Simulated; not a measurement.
# CaHfSe3 (model cell, started as cubic perovskite with Hf in the octahedra): following an unstable mode, part 3 of 3

Aim: this structure of CaHfSe3 (model cell, started as cubic perovskite with Hf in the octahedra) is to be tested for unstable modes, and one is followed downhill.

DFT LDA, scalar-relativistic, plane waves, PAW; PAW set soft_1.

So far. Step 5 (Energy along the mode, all amplitudes (two of the runs …): The lowest of the steps tried is the last one, at 0.6 Å, 49.4 meV/atom below the parent; the bottom of the well need not coincide with a step. Step 7 (The new phase in its own primitive cell): The largest force component left is 0.33 meV/Å and the pressure is 0.000 GPa, within the tolerances set. The cell now holds 27.00 Å³/atom. The relaxed cell has a = 7.223, c = 10.353 Å (conventional setting).

The structure was built from a prototype and need not be the compound's stable phase.

## Step 8: Modes of the new phase, k-mesh 6×6×6

A relaxed structure may still be a saddle point, so its zone-centre modes are computed. No field response is asked, and the gap on the mesh is small against the smearing.

input.yaml

```yaml
crystal:
  lattice:
    - [-3.6112632737, 3.6112632737, 5.1765139318]
    - [3.6112632737, -3.6112632737, 5.1765139318]
    - [3.6112632737, 3.6112632737, -5.1765139318]
  atoms:
    - { symbol: Ca, position: [0.1694356981, 0.1694356981, 0.0] }
    - { symbol: Ca, position: [0.8305643019, 0.8305643019, 0.0] }
    - { symbol: Hf, position: [0.0, 0.5, 0.5] }
    - { symbol: Hf, position: [0.5, 0.0, 0.5] }
    - { symbol: Se, position: [0.7601313212, 0.7601313212, 0.5202626425] }
    - { symbol: Se, position: [0.2398686788, 0.2398686788, 0.4797373575] }
    - { symbol: Se, position: [0.25, 0.75, 0.5] }
    - { symbol: Se, position: [0.75, 0.25, 0.5] }
    - { symbol: Se, position: [0.7601313212, 0.2398686788, 0.0] }
    - { symbol: Se, position: [0.2398686788, 0.7601313212, 0.0] }
kpoints:
  mp_grid: { grid: [6, 6, 6] }
hamiltonian:
  xc: lda
  pseudopotentials: { kind: paw, paw: { folder: soft_1 }, xc_functional: pbe }
scf:
  occupations: { method: methfessel_paxton, width: 0.2 }
output:
  eigenvalues: true
phonons:
  method: dfpt
```

On the command line:

```sh
dft run input.yaml --threads 4 --pin off --max-ram 16384MiB --backend cpu --events-out ev --progress --plain --runs-dir out
```

Numbers of over 12 decimals in the logs are rounded to 6 here.

Log:

```text
[...]
Crystal: 10 atoms, lattice volume = 270.032 Å³
Basis set: ecut = 420 eV, 5249 PW (Γ), exchange–correlation on 100×100×100 points (8 copies of the dense FFT grid, shifted against one another)
Bands: 101, of which v1, the nominal top of the filled ones, is band 84 counted from 1 (83 counted from 0)
Symmetry: 16 space group operations
k-points: 112 of 216 (irreducible under 1 space group operation, time reversal used)
[...]
SCF iter   1: F=—  HF=-66825.347404 eV  |F-HF|=—  |Δ(HF+E_count)|=         —  Δρ=1.02e-1  dr2=6.59e1  ethr=3.10e-3  ⟨swp⟩=6.9  Hψ=43855  notcnv=0
[...]
SCF iter  17: F=-66812.697178 eV  HF=-66812.697178 eV  |F-HF|=1.46e-11  |Δ(HF+E_count)|=  2.91e-11  S|Δr|=    0.00e0  Δρ=1.59e-8  dr2=1.59e-12  ethr=1.00e-12  ⟨swp⟩=7.2  Hψ=58177  notcnv=0
SCF 1 converged in 17 iterations: F = -66812.697178 eV  dr2 = 1.59e-12
[...]
DFPT response loops at Γ: preconditioner auto → none (partly filled bands, converged f_vac=0.150); β = 0.50; Broyden in place of MSR1
SCF converged after 17 iterations
[...]
Free energy (F): -66812.697178 eV
[...]
Internal energy: -66812.702804 eV  (E = F + TS)
E sigma→0 (E₀):  -66812.698584 eV
Entropy (-TS):   0.005626 eV (0.563 meV/atom)
Fermi energy:    8.363987 eV
[...]
--- Band table (eV; the first three rows and the last of 112) ---
  k-point 0: bands = [... 80 lower, 7.7967, 7.8529, 8.2243, 8.2243, 8.3776, 8.6733, 8.6733, 9.4677, ... 13 higher]
  k-point 1: bands = [... 80 lower, 7.5706, 7.6498, 7.9264, 8.2878, 8.5961, 9.1364, 9.3448, 9.8169, ... 13 higher]
  k-point 2: bands = [... 80 lower, 6.9852, 7.5077, 7.6322, 8.3156, 8.6001, 10.1600, 10.2877, 10.3603, ... 13 higher]
  k-point 111: bands = [... 80 lower, 6.2228, 7.3161, 7.3161, 7.7955, 8.4929, 10.1017, 10.9098, 10.9098, ... 13 higher]
--- Phonons (Γ-DFPT): 9 representative perturbations + reference, on 112 of 216 k-points (Σ response iterations 42) ---
  k mesh reduced under 1 symmetry operation, with k and −k counted as one. Each operation leaves every solved perturbation unchanged. A smaller set is not used because it would not reduce the number of displacements times k-points to solve
  ASR residual: 3.631e-5 → 0.000e0 eV/Å²; symmetrization residual: 4.320e-5 eV/Å²
  ASR residual per site (eV/Å²): 3.63e-5 3.63e-5 2.60e-5 2.60e-5 2.33e-5 2.33e-5 1.46e-5 1.46e-5 2.33e-5 2.33e-5
  Γ frequencies (cm⁻¹): -94.07 -94.07 -67.75 -67.75 -62.77 -51.78 0.00 0.00 0.00 22.71 22.71 37.57 76.58 76.58 83.48 83.48 105.37 107.15 107.15 123.35 140.43 163.57 164.94 165.76 165.76 196.91 208.77 242.30 242.30 289.00
  non-analytic LO–TO correction: not included (Born effective charges unavailable; polar crystals: no LO–TO splitting at Γ)
```

It took 26 min on 4 threads of Arm Neoverse V2, shared host; peak memory 7.9 GiB; 1.7 h of CPU time.

Numbers from this step:

```yaml
sum_rule_residual_before_enforcement: 3.63e-5 eV/Å²
point_group: 4/mmm
highest_optical_mode_at_the_zone_centre_no_lo_to_term: 289 cm⁻¹
lowest_optical_zone_centre_mode: -94.07 cm⁻¹
```

Patterns of degenerate modes are one choice out of their space. The modes at Γ (shares of kinetic energy by element, %) (negative means imaginary):

```tsv
mode	frequency (cm⁻¹)	symmetry	Ca %	Hf %	Se %
1	-94.1	Eg	19	0	81
2	-94.1	Eg	19	0	81
3	-67.8	Eu	28	1	71
4	-67.8	Eu	28	1	71
5	-62.8	A2u	4	53	43
6	-51.8	B2g	0	0	100
7	0.0	acoustic	9	39	52
8	0.0	acoustic	9	39	52
9	0.0	acoustic	9	39	52
10	22.7	Eu	3	47	50
11	22.7	Eu	3	47	50
12	37.6	B1u	0	0	100
13	76.6	Eg	80	0	20
14	76.6	Eg	80	0	20
15	83.5	Eu	48	17	35
16	83.5	Eu	48	17	35
17	105.4	A2u	87	0	13
18	107.2	Eg	1	0	99
19	107.2	Eg	1	0	99
20	123.3	A1g	13	0	87
21	140.4	B2u	0	100	0
22	163.6	A1g	87	0	13
23	164.9	B1g	0	0	100
24	165.8	Eu	12	83	5
25	165.8	Eu	12	83	5
26	196.9	A2g	0	0	100
27	208.8	A2u	0	7	92
28	242.3	Eu	0	13	87
29	242.3	Eu	0	13	87
30	289.0	B1g	0	0	100
```

Displacements in mode 1 (-94.1 cm⁻¹), the largest set to 1:
```
Ca1 -0.02  0.88  0.00
Ca2  0.02 -0.88  0.00
Hf3  0.00  0.00  0.00
Hf4  0.00  0.00  0.00
Se5  0.00  0.00  0.55
Se6  0.00  0.00 -0.55
Se7  0.03  1.00  0.00
Se8 -0.03 -1.00  0.00
Se9  0.00  0.00  0.58
Se10 0.00  0.00 -0.58
```

Displacements in mode 30 (289.0 cm⁻¹), the largest set to 1:
```
Ca1  0.00  0.00  0.00
Ca2  0.00  0.00  0.00
Hf3  0.00  0.00  0.00
Hf4  0.00  0.00  0.00
Se5 -0.88  0.88  0.00
Se6  0.88 -0.88  0.00
Se7  0.00  0.00 -1.00
Se8  0.00  0.00  1.00
Se9  0.88  0.88  0.00
Se10-0.88 -0.88  0.00
```

Before it was imposed, the acoustic sum rule was missed by 3.6e-5 eV/Å². Small misses are needed for a sound result but don't prove that mesh and cutoff are converged. The lowest optical mode is imaginary, 94.1i cm⁻¹, so the energy falls along it.

## Step 9: Summary of results

```json
{
 "unstable mode of the parent": "q = (-0.5, -0.5, -0.5), 112i cm⁻¹",
 "depth at the lowest point sampled": "49.4 meV/atom",
 "largest atomic shift at that point": "0.6 Å",
 "space group reached (within 0.01 Å)": "I4/mmm",
 "energy gained over the parent (first relaxation, on the mesh of the frozen mode)": "64.5 meV/atom",
 "volume per atom, phase reached": "27.0 Å³",
 "gap on the k-mesh, phase reached": "0.0524 eV",
 "lowest optical zone-centre mode, phase reached": "-94.1 cm⁻¹",
 "highest optical mode at the zone centre (no LO-TO term), phase reached": "289 cm⁻¹"
}
```

**Reading.** Along this mode the structure falls into I4/mmm, 64.5 meV/atom below the parent. At the parent's cell the well is 49.38 meV/atom deep on the steps tried, with its lowest point at a shift of 0.6 Å. That is the last step tried, so the steps alone don't bracket the bottom of the well. Relaxing atoms and cell changes the gain by +15.15 meV/atom against the lowest step (energies at zero smearing). The new phase still has an imaginary mode at the zone centre of its cell, so it is a saddle point on the way to a lower structure. Of the 5 patterns followed to their end from this parent, this one ends 38.3 meV/atom above the lowest, P4mm. Each path keeps the symmetry of its pattern, so a lower phase may lie along a pattern not tried. With no gap, or one that is small against the smearing, the frequencies hang on the k mesh and the smearing, most of all near Kohn anomalies. A semilocal functional can close a gap that the real compound would have, so the metallic treatment may be an artefact of the level. Spin-orbit coupling is left out, which can matter for the heavy elements here. The PAW files were made for PBE and serve the other functionals too. The starting cell was built on a prototype and not taken from a measurement, so the phase need not exist.

[Logs are printed without paths, hosts, clocks, repeated set-up lines and the standing remarks that a program may print on its own settings, such as how far it seeks lower states.]

[Hosts, paths, dates, database ids (printed as entryN), source tags and the programs' standing remarks are cut or masked in the printed files.]
